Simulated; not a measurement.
# CsRb3 (Rb on 75 % of the Cs sites, one arrangement): spectral function in the small cell's zone

Aim: the bands of CsRb3 (Rb on 75 % of the Cs sites, one arrangement) unfolded onto the small cell's zone, to see what the second element does to them.

Method: DFT, r2SCAN, plane-wave PAW, default files, scalar-relativistic.

The structure was built from a prototype and need not be the compound's stable phase.

### 1. The structure

The cell holds 16 atoms: 12 Rb and 4 Cs. Cell: a = 11.642 Å, b = 11.642 Å, c = 13.509 Å, α = 105.3°, β = 105.3°, γ = 72.1°. It derives from Cs and Rb. How the cell was made: substitutional alloy; site: Cs; solute: Rb; fraction 0.75; sites picked by the rule 'random', which a small cell need not show; lattice typed at the start.

Coordinates:

```cif
data_structure
_symmetry_space_group_name_H-M 'P1'
_symmetry_Int_Tables_number 1
_cell_length_a 11.6417
_cell_length_b 11.6417
_cell_length_c 13.5087
_cell_angle_alpha 74.655
_cell_angle_beta 74.655
_cell_angle_gamma 72.117
_cell_volume 1646.37
loop_
_atom_site_label
_atom_site_type_symbol
_atom_site_symmetry_multiplicity
_atom_site_Wyckoff_symbol
_atom_site_fract_x
_atom_site_fract_y
_atom_site_fract_z
_atom_site_occupancy
Rb1 Rb 1 a 0.62500 0.62500 0.75000 1
Rb2 Rb 1 a 0.12500 0.12500 0.75000 1
Rb3 Rb 1 a 0.37500 0.37500 0.25000 1
Rb4 Rb 1 a 0.25000 0.75000 0.00000 1
Rb5 Rb 1 a 0.50000 0.00000 0.50000 1
Cs1 Cs 1 a 0.75000 0.25000 0.00000 1
Cs2 Cs 1 a 0.00000 0.50000 0.50000 1
Rb6 Rb 1 a 0.87500 0.87500 0.25000 1
Cs3 Cs 1 a 0.87500 0.62500 0.00000 1
Rb7 Rb 1 a 0.37500 0.12500 0.00000 1
Rb8 Rb 1 a 0.62500 0.37500 0.50000 1
Rb9 Rb 1 a 0.50000 0.75000 0.25000 1
Rb10 Rb 1 a 0.75000 0.00000 0.75000 1
Rb11 Rb 1 a 0.00000 0.25000 0.25000 1
Cs4 Cs 1 a 0.25000 0.50000 0.75000 1
Rb12 Rb 1 a 0.12500 0.87500 0.50000 1
```

### 2. Relaxation

Atoms near a foreign or missing neighbour move off the ideal sites, so they are relaxed first.

input.yaml

```yaml
crystal:
  lattice:
    - [-2.4227025757, 7.268107727, 8.7655184463]
    - [7.268107727, -2.4227025757, 8.7655184463]
    - [7.268107727, 7.268107727, -8.7655184463]
  atoms:
    - { symbol: Rb, position: [0.375, 0.375, 0.75] }
    - { symbol: Rb, position: [0.875, 0.875, 0.75] }
    - { symbol: Rb, position: [0.625, 0.625, 0.25] }
    - { symbol: Rb, position: [0.75, 0.25, 0.0] }
    - { symbol: Rb, position: [0.5, 0.0, 0.5] }
    - { symbol: Cs, position: [0.25, 0.75, 0.0] }
    - { symbol: Cs, position: [0.0, 0.5, 0.5] }
    - { symbol: Rb, position: [0.125, 0.125, 0.25] }
    - { symbol: Cs, position: [0.125, 0.375, 0.0] }
    - { symbol: Rb, position: [0.625, 0.875, 0.0] }
    - { symbol: Rb, position: [0.375, 0.625, 0.5] }
    - { symbol: Rb, position: [0.5, 0.25, 0.25] }
    - { symbol: Rb, position: [0.25, 0.0, 0.75] }
    - { symbol: Rb, position: [0.0, 0.75, 0.25] }
    - { symbol: Cs, position: [0.75, 0.5, 0.75] }
    - { symbol: Rb, position: [0.875, 0.125, 0.5] }
kpoints:
  mp_grid: { grid: [4, 4, 4] }
scf:
  occupations: { method: fermi_dirac, width: 0.05 }
  n_extra_bands: 18
hamiltonian:
  xc: r2scan
  pseudopotentials: { kind: paw }
output:
  forces: true
relax:
  f_tol: 0.04
  max_steps: 40
```

Started as:

```sh
> dft run input.yaml --threads 4 --pin off --max-ram 12288MiB --backend cpu --events-out ev --progress --plain --runs-dir out
```

Numbers of over 12 decimals in the logs are rounded to 6 here.

What it wrote:

```text
scf.n_extra_bands = 18 over 72 filled bands (N_el = 144.0): the run solves 90 bands
Engine: dft, aarch64-unknown-linux-gnu
Pseudopotentials: kind: paw
Pseudopotential: Rb, paw, valence charge 9, recommended cutoff 500 eV (meta_gga), Rb.paw
Pseudopotential: Cs, paw, valence charge 9, recommended cutoff 500 eV (meta_gga), Cs.paw
Functional definition: r2SCAN
  parameter k0 = 0.174
  parameter k1 = 0.065
  parameter a1 = 4.9479
  exchange = r2scan_x(k0 = k0, k1 = k1, a1 = a1)
  correlation = r2scan_c
Crystal: 16 atoms, lattice volume = 1646.371 Å³
Basis set: ecut = 500 eV, 41745 PW (Γ), exchange–correlation on 360×360×400 points (64 copies of the dense FFT grid, shifted against one another)
Bands: 90, of which v1, the nominal top of the filled ones, is band 72 counted from 1 (71 counted from 0)
Symmetry: 1 space group operations
Space group: P1 (ITA 1), of the structure as read, at distance tolerance 1.2e-4 Å
k-points: 36 of 64 (time reversal used)
Non-local potential: Rb, projectors of the file, l = 0: 3, l = 1: 2, l = 2: 2
Non-local potential: Cs, projectors of the file, l = 0: 3, l = 1: 2, l = 2: 2, l = 3: 2
PAW form: soft (Blöchl's): semilocal exchange-correlation on the pseudo side does not see the compensation charge
PAW frozen core: Rb, regenerated for the run's functional (the file was generated under x = pbe(κ = 0.804, μ = 0.219515), c = pbe(β = 0.066725))
PAW frozen core: Cs, regenerated for the run's functional (the file was generated under x = pbe(κ = 0.804, μ = 0.219515), c = pbe(β = 0.066725))
PAW one-centre angular grid: Rb, 302 points (default); XC on 160 Gauss nodes
PAW one-centre angular grid: Cs, 302 points (default); XC on 160 Gauss nodes
Initial density: superposition of atomic densities (neutral atoms: chi_scale 0, normalization atom), corrected by the library's trained network
Initial wavefunctions: pseudopotential atomic-orbital guess
Functional: x = r2scan, c = r2scan; τ floored in thin density (d = 2e-4 eV/Å³)
SCF iter   1: F=—  HF=-62078.650754 eV  |F-HF|=—  |Δ(HF+E_count)|=         —  Δρ=2.28e-3  dr2=1.56e-1  dr2_τ=6.43e-3  ethr=1.77e-3  ⟨swp⟩=15.9  Hψ=18418  notcnv=0
preconditioner: auto → Kerker (q_TF=auto, 1.818 Å⁻¹)  [metal: Δε(μ)=0.010 eV  Ē_g=1.622 eV  σ=0.050 eV  W_gap=0.05  n_scr=170 (ndim 8)  ℏωp=3.7 eV  f_vac=0.000  D(μ)=13.14/eV (n_scr^D=50)]
SCF iter   2: F=—  HF=-62078.707315 eV  |F-HF|=—  |Δ(HF+E_count)|=   5.66e-2  Δρ=1.54e-3  dr2=8.79e-2  dr2_τ=1.18e-3  ethr=1.09e-4  ⟨swp⟩=3.4  Hψ=6653  notcnv=0
SCF iter   3: F=—  HF=-62078.733867 eV  |F-HF|=—  |Δ(HF+E_count)|=   2.66e-2  Δρ=5.56e-4  dr2=1.82e-2  dr2_τ=1.07e-3  ethr=6.10e-5  ⟨swp⟩=3.8  Hψ=6126  notcnv=0
SCF iter   4: F=—  HF=-62078.735347 eV  |F-HF|=—  |Δ(HF+E_count)|=   1.48e-3  Δρ=1.88e-4  dr2=2.20e-3  dr2_τ=2.77e-4  ethr=1.27e-5  ⟨swp⟩=3.1  Hψ=5367  notcnv=0
SCF iter   5: F=—  HF=-62078.735465 eV  |F-HF|=—  |Δ(HF+E_count)|=   1.18e-4  Δρ=5.64e-5  dr2=2.94e-4  dr2_τ=5.23e-6  ethr=1.53e-6  ⟨swp⟩=3.1  Hψ=6338  notcnv=0
SCF iter   6: F=—  HF=-62078.735500 eV  |F-HF|=—  |Δ(HF+E_count)|=   3.48e-5  Δρ=3.10e-5  dr2=7.35e-5  dr2_τ=2.74e-6  ethr=2.04e-7  ⟨swp⟩=2.0  Hψ=3549  notcnv=0
SCF iter   7: F=-62078.735502 eV  HF=-62078.735507 eV  |F-HF|=4.90e-6  |Δ(HF+E_count)|=   7.07e-6  Δρ=1.52e-5  dr2=1.15e-5  dr2_τ=1.16e-6  ethr=2.78e-8  ⟨swp⟩=5.3  Hψ=11168  notcnv=0
SCF 1 converged in 7 iterations: F = -62078.735502 eV  dr2 = 1.15e-5
  greatest PAW one-centre occupation: 0.975 electrons in one spin orbital (limit 2), on the Rb atom at site 0 (counted from 0), in its partial waves of l = 0
relax step   1: F+E_penalty+E_count = -62078.73550234 eV  Δ(F+E_penalty+E_count) = +0.000e0 eV  max|allowed force component| = 5.580e-2 eV/Å  Δτ_max = 0.0000 Å  (7 SCF iters, dr2 threshold 4.00e-5 eV, accepted)
Initial density: handed on by an earlier stage of this run
Initial wavefunctions: those handed on with the density
iter 1 solved again at ethr=7.60e-7 eV; its pass at ethr=3.10e-3 eV (dr2=1.09e-3 eV) is discarded
SCF iter   1: F=—  HF=-62078.692598 eV  |F-HF|=—  |Δ(HF+E_count)|=         —  Δρ=1.53e-4  dr2=1.03e-3  dr2_τ=4.59e-2  ethr=7.60e-7  ⟨swp⟩=3.5  Hψ=11105  notcnv=0
preconditioner: auto → Kerker (q_TF=auto, 1.818 Å⁻¹)  [metal: Δε(μ)=0.004 eV  Ē_g=1.612 eV  σ=0.050 eV  W_gap=0.02  n_scr=170 (ndim 8)  ℏωp=3.7 eV  f_vac=0.000  D(μ)=13.39/eV (n_scr^D=50)]
SCF iter   2: F=—  HF=-62078.744149 eV  |F-HF|=—  |Δ(HF+E_count)|=   5.16e-2  Δρ=9.00e-5  dr2=1.32e-4  dr2_τ=1.18e-5  ethr=7.16e-7  ⟨swp⟩=3.0  Hψ=6774  notcnv=0
SCF iter   3: F=—  HF=-62078.744496 eV  |F-HF|=—  |Δ(HF+E_count)|=   3.46e-4  Δρ=5.02e-5  dr2=1.06e-4  dr2_τ=1.53e-6  ethr=9.17e-8  ⟨swp⟩=2.0  Hψ=5886  notcnv=0
SCF iter   4: F=—  HF=-62078.744502 eV  |F-HF|=—  |Δ(HF+E_count)|=   6.47e-6  Δρ=1.14e-5  dr2=1.79e-5  dr2_τ=3.19e-7  ethr=7.37e-8  ⟨swp⟩=1.9  Hψ=3355  notcnv=0
SCF iter   5: F=—  HF=-62078.744604 eV  |F-HF|=—  |Δ(HF+E_count)|=   1.02e-4  Δρ=4.63e-6  dr2=3.63e-6  dr2_τ=2.48e-8  ethr=1.24e-8  ⟨swp⟩=2.0  Hψ=3541  notcnv=0
SCF iter   6: F=—  HF=-62078.744604 eV  |F-HF|=—  |Δ(HF+E_count)|=   3.31e-7  Δρ=1.86e-6  dr2=5.46e-7  dr2_τ=6.15e-9  ethr=2.52e-9  ⟨swp⟩=2.0  Hψ=3535  notcnv=0
SCF iter   7: F=-62078.744604 eV  HF=-62078.744604 eV  |F-HF|=1.30e-8  |Δ(HF+E_count)|=   1.40e-7  Δρ=1.04e-6  dr2=8.24e-8  dr2_τ=1.56e-9  ethr=6.94e-11  ⟨swp⟩=3.3  Hψ=14555  notcnv=0
SCF 2 converged in 7 iterations: F = -62078.744604 eV  dr2 = 8.24e-8
relax step   2: F+E_penalty+E_count = -62078.74460424 eV  Δ(F+E_penalty+E_count) = -9.102e-3 eV  max|allowed force component| = 5.027e-2 eV/Å  Δτ_max = 0.0235 Å  (7 SCF iters, accepted)
SCF iter   1: F=—  HF=-62078.666892 eV  |F-HF|=—  |Δ(HF+E_count)|=         —  Δρ=1.26e-3  dr2=4.79e-2  dr2_τ=3.35e0  ethr=5.26e-4  ⟨swp⟩=6.2  Hψ=11109  notcnv=0
preconditioner: auto → Kerker (q_TF=auto, 1.818 Å⁻¹)  [metal: Δε(μ)=0.006 eV  Ē_g=1.631 eV  σ=0.050 eV  W_gap=0.03  n_scr=170 (ndim 8)  ℏωp=3.7 eV  f_vac=0.000  D(μ)=13.05/eV (n_scr^D=50)]
SCF iter   2: F=—  HF=-62078.786808 eV  |F-HF|=—  |Δ(HF+E_count)|=   1.20e-1  Δρ=9.02e-4  dr2=1.35e-2  dr2_τ=2.02e-3  ethr=3.33e-5  ⟨swp⟩=4.4  Hψ=9282  notcnv=0
SCF iter   3: F=—  HF=-62078.792753 eV  |F-HF|=—  |Δ(HF+E_count)|=   5.95e-3  Δρ=5.84e-4  dr2=7.22e-3  dr2_τ=1.95e-4  ethr=9.34e-6  ⟨swp⟩=2.0  Hψ=3834  notcnv=0
SCF iter   4: F=—  HF=-62078.793890 eV  |F-HF|=—  |Δ(HF+E_count)|=   1.14e-3  Δρ=2.04e-4  dr2=1.76e-3  dr2_τ=3.27e-5  ethr=5.01e-6  ⟨swp⟩=2.5  Hψ=4982  notcnv=0
SCF iter   5: F=—  HF=-62078.794490 eV  |F-HF|=—  |Δ(HF+E_count)|=   6.01e-4  Δρ=9.24e-5  dr2=1.62e-4  dr2_τ=2.03e-5  ethr=1.22e-6  ⟨swp⟩=2.0  Hψ=5358  notcnv=0
SCF iter   6: F=—  HF=-62078.794532 eV  |F-HF|=—  |Δ(HF+E_count)|=   4.18e-5  Δρ=3.47e-5  dr2=5.13e-5  dr2_τ=1.53e-6  ethr=1.13e-7  ⟨swp⟩=2.4  Hψ=5872  notcnv=0
SCF iter   7: F=—  HF=-62078.794634 eV  |F-HF|=—  |Δ(HF+E_count)|=   1.02e-4  Δρ=1.80e-5  dr2=1.66e-5  dr2_τ=4.36e-7  ethr=3.57e-8  ⟨swp⟩=2.5  Hψ=4597  notcnv=0
SCF iter   8: F=—  HF=-62078.794637 eV  |F-HF|=—  |Δ(HF+E_count)|=   2.92e-6  Δρ=8.59e-6  dr2=4.26e-6  dr2_τ=9.12e-8  ethr=1.15e-8  ⟨swp⟩=3.0  Hψ=5432  notcnv=0
SCF iter   9: F=—  HF=-62078.794637 eV  |F-HF|=—  |Δ(HF+E_count)|=   3.80e-7  Δρ=2.27e-6  dr2=3.55e-7  dr2_τ=5.18e-9  ethr=2.96e-9  ⟨swp⟩=2.0  Hψ=5096  notcnv=0
SCF iter  10: F=-62078.794637 eV  HF=-62078.794637 eV  |F-HF|=8.08e-9  |Δ(HF+E_count)|=   1.81e-8  Δρ=6.45e-7  dr2=3.60e-8  dr2_τ=4.71e-10  ethr=6.94e-11  ⟨swp⟩=6.1  Hψ=11864  notcnv=0
SCF 3 converged in 10 iterations: F = -62078.794637 eV  dr2 = 3.60e-8
relax step   3: F+E_penalty+E_count = -62078.79463744 eV  Δ(F+E_penalty+E_count) = -5.003e-2 eV  max|allowed force component| = 2.469e-2 eV/Å  Δτ_max = 0.1947 Å  (10 SCF iters, accepted)
[...]
relax step   4: F+E_penalty+E_count = -62078.82303004 eV  Δ(F+E_penalty+E_count) = -2.839e-2 eV  max|allowed force component| = 2.058e-2 eV/Å  Δτ_max = 0.1988 Å  (10 SCF iters, accepted)
[...]
relax step   5: F+E_penalty+E_count = -62078.85418956 eV  Δ(F+E_penalty+E_count) = -3.116e-2 eV  max|allowed force component| = 2.111e-2 eV/Å  Δτ_max = 0.1955 Å  (10 SCF iters, accepted)
SCF iter   1: F=—  HF=-62078.776410 eV  |F-HF|=—  |Δ(HF+E_count)|=         —  Δρ=1.26e-3  dr2=3.16e-2  dr2_τ=3.42e0  ethr=2.59e-4  ⟨swp⟩=7.1  Hψ=11750  notcnv=0
preconditioner: auto → Kerker (q_TF=auto, 1.818 Å⁻¹)  [metal: Δε(μ)=0.008 eV  Ē_g=1.636 eV  σ=0.050 eV  W_gap=0.04  n_scr=170 (ndim 8)  ℏωp=3.7 eV  f_vac=0.000  D(μ)=13.08/eV (n_scr^D=50)]
SCF iter   2: F=—  HF=-62078.879456 eV  |F-HF|=—  |Δ(HF+E_count)|=   1.03e-1  Δρ=9.16e-4  dr2=1.38e-2  dr2_τ=1.98e-3  ethr=2.20e-5  ⟨swp⟩=4.3  Hψ=9873  notcnv=0
SCF iter   3: F=—  HF=-62078.885623 eV  |F-HF|=—  |Δ(HF+E_count)|=   6.17e-3  Δρ=6.15e-4  dr2=7.70e-3  dr2_τ=2.38e-4  ethr=9.58e-6  ⟨swp⟩=2.0  Hψ=3536  notcnv=0
SCF iter   4: F=—  HF=-62078.887069 eV  |F-HF|=—  |Δ(HF+E_count)|=   1.45e-3  Δρ=2.25e-4  dr2=1.62e-3  dr2_τ=4.36e-5  ethr=5.35e-6  ⟨swp⟩=2.2  Hψ=5151  notcnv=0
SCF iter   5: F=—  HF=-62078.887957 eV  |F-HF|=—  |Δ(HF+E_count)|=   8.88e-4  Δρ=7.99e-5  dr2=1.12e-4  dr2_τ=1.34e-5  ethr=1.12e-6  ⟨swp⟩=2.0  Hψ=5394  notcnv=0
SCF iter   6: F=—  HF=-62078.887995 eV  |F-HF|=—  |Δ(HF+E_count)|=   3.83e-5  Δρ=3.71e-5  dr2=4.32e-5  dr2_τ=1.93e-6  ethr=7.80e-8  ⟨swp⟩=2.5  Hψ=6028  notcnv=0
SCF iter   7: F=—  HF=-62078.888121 eV  |F-HF|=—  |Δ(HF+E_count)|=   1.26e-4  Δρ=1.76e-5  dr2=1.50e-5  dr2_τ=3.91e-7  ethr=3.00e-8  ⟨swp⟩=3.0  Hψ=5991  notcnv=0
SCF iter   8: F=—  HF=-62078.888125 eV  |F-HF|=—  |Δ(HF+E_count)|=   3.83e-6  Δρ=8.11e-6  dr2=3.21e-6  dr2_τ=8.55e-8  ethr=1.05e-8  ⟨swp⟩=2.8  Hψ=6192  notcnv=0
SCF iter   9: F=—  HF=-62078.888126 eV  |F-HF|=—  |Δ(HF+E_count)|=   4.07e-7  Δρ=2.80e-6  dr2=4.44e-7  dr2_τ=9.55e-9  ethr=2.23e-9  ⟨swp⟩=2.1  Hψ=5109  notcnv=0
SCF iter  10: F=-62078.888126 eV  HF=-62078.888126 eV  |F-HF|=7.75e-9  |Δ(HF+E_count)|=   2.55e-8  Δρ=5.58e-7  dr2=2.94e-8  dr2_τ=5.01e-10  ethr=6.94e-11  ⟨swp⟩=4.0  Hψ=14251  notcnv=0
SCF 6 converged in 10 iterations: F = -62078.888126 eV  dr2 = 2.94e-8
relax step   6: F+E_penalty+E_count = -62078.88812567 eV  Δ(F+E_penalty+E_count) = -3.394e-2 eV  max|allowed force component| = 2.196e-2 eV/Å  Δτ_max = 0.1944 Å  (10 SCF iters, accepted)
iter 1 solved again at ethr=2.04e-11 eV; its pass at ethr=3.10e-3 eV (dr2=2.93e-8 eV) is discarded
SCF iter   1: F=—  HF=-62078.888126 eV  |F-HF|=—  |Δ(HF+E_count)|=         —  Δρ=5.58e-7  dr2=2.94e-8  dr2_τ=5.00e-10  ethr=2.04e-11  ⟨swp⟩=1.0  Hψ=12784  notcnv=0
preconditioner: auto → Kerker (q_TF=auto, 1.818 Å⁻¹)  [metal: Δε(μ)=0.008 eV  Ē_g=1.626 eV  σ=0.050 eV  W_gap=0.04  n_scr=170 (ndim 8)  ℏωp=3.7 eV  f_vac=0.000  D(μ)=13.28/eV (n_scr^D=50)]
SCF iter   2: F=-62078.888126 eV  HF=-62078.888126 eV  |F-HF|=3.80e-9  |Δ(HF+E_count)|=  3.64e-10  Δρ=4.33e-7  dr2=1.99e-8  dr2_τ=5.41e-11  ethr=2.04e-11  ⟨swp⟩=4.0  Hψ=7944  notcnv=0
SCF 7 converged in 2 iterations: F = -62078.888126 eV  dr2 = 1.99e-8
SCF converged after 2 iterations
Free energy (F): -62078.888126 eV
Harris-Foulkes:  -62078.888126 eV  (|F-HF|=3.80e-9)
Internal energy: -62078.776678 eV  (E = F + TS)
E sigma→0 (E₀):  -62078.832402 eV
Entropy (-TS):   -0.111448 eV (-6.965 meV/atom)
Fermi energy:    1.879224 eV
--- Per-component energies (eV) ---
  E_band       = -1929.834297
  E_kinetic    = 2857.387465
  E_local      = -10448.910571  (includes V_loc(G=0)·N_el)
  E_nonlocal   = 2187.496005
  E_hartree    = 3101.682411
  E_xc         = -2119.041796
  E_vxc        = -2326.349891  (∫ρ·V_xc dr)
  E_paw        = -51991.068396  (= ΣΔE_a)
  E_vpaw       = -529.397411  (= ΣTr[D̂ρ^β])
  E_aug_tail   = -0.000006  (compensation charges beyond the density's cutoff)
  E_vtau       = 126.577273  (kinetic-family band-sum trace: ∫τ·v_τ [+ j·A + Jᵃ·Aᵃ] dr)
  E_ewald      = -5664.758180
  E_core_change = -1.563612  (= ΣΔE_core)
  E_smearing   = -0.111448  (= −TS)
  E_closure    = 0.000000  (closes the sum)
  Σ components = -62078.888126   (vs F -62078.888126, Δ=0.00e0)
--- Forces (eV/Å), atoms counted from 1 ---
  atom   1  Rb    -0.00624241    -0.00317171     0.00565146
  atom   2  Rb     0.00852633     0.01059455    -0.00340244
  atom   3  Rb    -0.00240367    -0.02146185    -0.00169405
  atom   4  Rb     0.00270168     0.01791670     0.00535567
  atom   5  Rb    -0.01369721     0.02196072    -0.00333333
  atom   6  Cs    -0.01440056    -0.00864896    -0.01057938
  atom   7  Cs     0.00764557    -0.01169126    -0.00721599
  atom   8  Rb    -0.00483905     0.01686869     0.00510607
  atom   9  Cs    -0.00514014    -0.00028985     0.00767238
  atom  10  Rb     0.01415225    -0.01524290    -0.00707940
  atom  11  Rb    -0.00184799    -0.01634985    -0.00357197
  atom  12  Rb     0.00571699     0.00908778     0.00047040
  atom  13  Rb    -0.00700436     0.00406119    -0.00204705
  atom  14  Rb    -0.00506783    -0.01298543     0.00251314
  atom  15  Cs     0.01302469     0.00281607     0.00287573
  atom  16  Rb     0.00887605     0.00653461     0.00927795
  max |Σ_I F_I| component: 1.51e-6 eV/Å
--- Relaxed structure (6 steps of the walk, 6 accepted, 0 SCFs on fresh bases) ---
  F+E_penalty+E_count = -62078.88812567 eV   max|allowed force component| = 2.196e-2 eV/Å
  atoms:
    - { symbol: Rb, position: [0.403640, 0.324908, 0.721051] }
    - { symbol: Rb, position: [0.850488, 0.938953, 0.777743] }
    - { symbol: Rb, position: [0.609086, 0.627497, 0.227310] }
    - { symbol: Rb, position: [0.754481, 0.262528, 0.042124] }
    - { symbol: Rb, position: [0.536411, -0.042892, 0.485180] }
    - { symbol: Cs, position: [0.239152, 0.734027, -0.029538] }
    - { symbol: Cs, position: [-0.012589, 0.532373, 0.509970] }
    - { symbol: Rb, position: [0.149331, 0.108033, 0.277863] }
    - { symbol: Cs, position: [0.157578, 0.328108, 0.00311788] }
    - { symbol: Rb, position: [0.587399, 0.925901, 0.011333] }
    - { symbol: Rb, position: [0.351805, 0.627270, 0.463976] }
    - { symbol: Rb, position: [0.523972, 0.253760, 0.295686] }
    - { symbol: Rb, position: [0.263211, -0.030754, 0.714347] }
    - { symbol: Rb, position: [-0.035180, 0.761226, 0.220140] }
    - { symbol: Cs, position: [0.729232, 0.530664, 0.768909] }
    - { symbol: Rb, position: [0.891985, 0.118398, 0.510788] }
```

Wall time 31 min (4 threads of Arm Neoverse V1, shared host); peak memory 9.2 GiB.

The steps of the relaxation:

```csv
step,energy less that of the first step (eV),largest force component (eV/Å)
1,0.0000,0.0558
2,-0.0091,0.0503
3,-0.0591,0.0247
4,-0.0875,0.0206
5,-0.1187,0.0211
6,-0.1526,0.0220
```

The atoms that moved most (Å):

```csv
atom,dx,dy,dz,length
Rb2,0.726,-0.131,0.103,0.745
Rb1,-0.644,0.119,0.066,0.658
Rb10,0.543,-0.314,0.017,0.628
Rb12,0.301,0.497,-0.157,0.602
Rb5,-0.508,0.261,0.073,0.575
Cs9,-0.397,0.373,-0.153,0.566
Rb13,-0.515,-0.089,0.159,0.546
Rb4,0.386,0.308,-0.220,0.541
```

This step gave:

* free energy: -62078.8881 eV
* energy at zero smearing: -62078.8324 eV
* smearing term TS: 0.1114 eV
* Fermi energy: 1.879 eV
* symmetry operations: 1

The relaxation ends 9.5 meV an atom lower, with a largest force component of 0.022 eV/Å.

[end of part 1 of 2]

[Logs are printed without paths, hosts, clocks, repeated set-up lines and the standing remarks that a program may print on its own settings, such as how far it seeks lower states.]

[Hosts, paths, dates, database ids (printed as entryN), source tags and the programs' standing remarks are cut or masked in the printed files.]

[Maps of the electrostatic potential energy from the program leave out the sawtooth potential of an applied field or a dipole correction, so their vacuum need not be flat; work functions include it.]
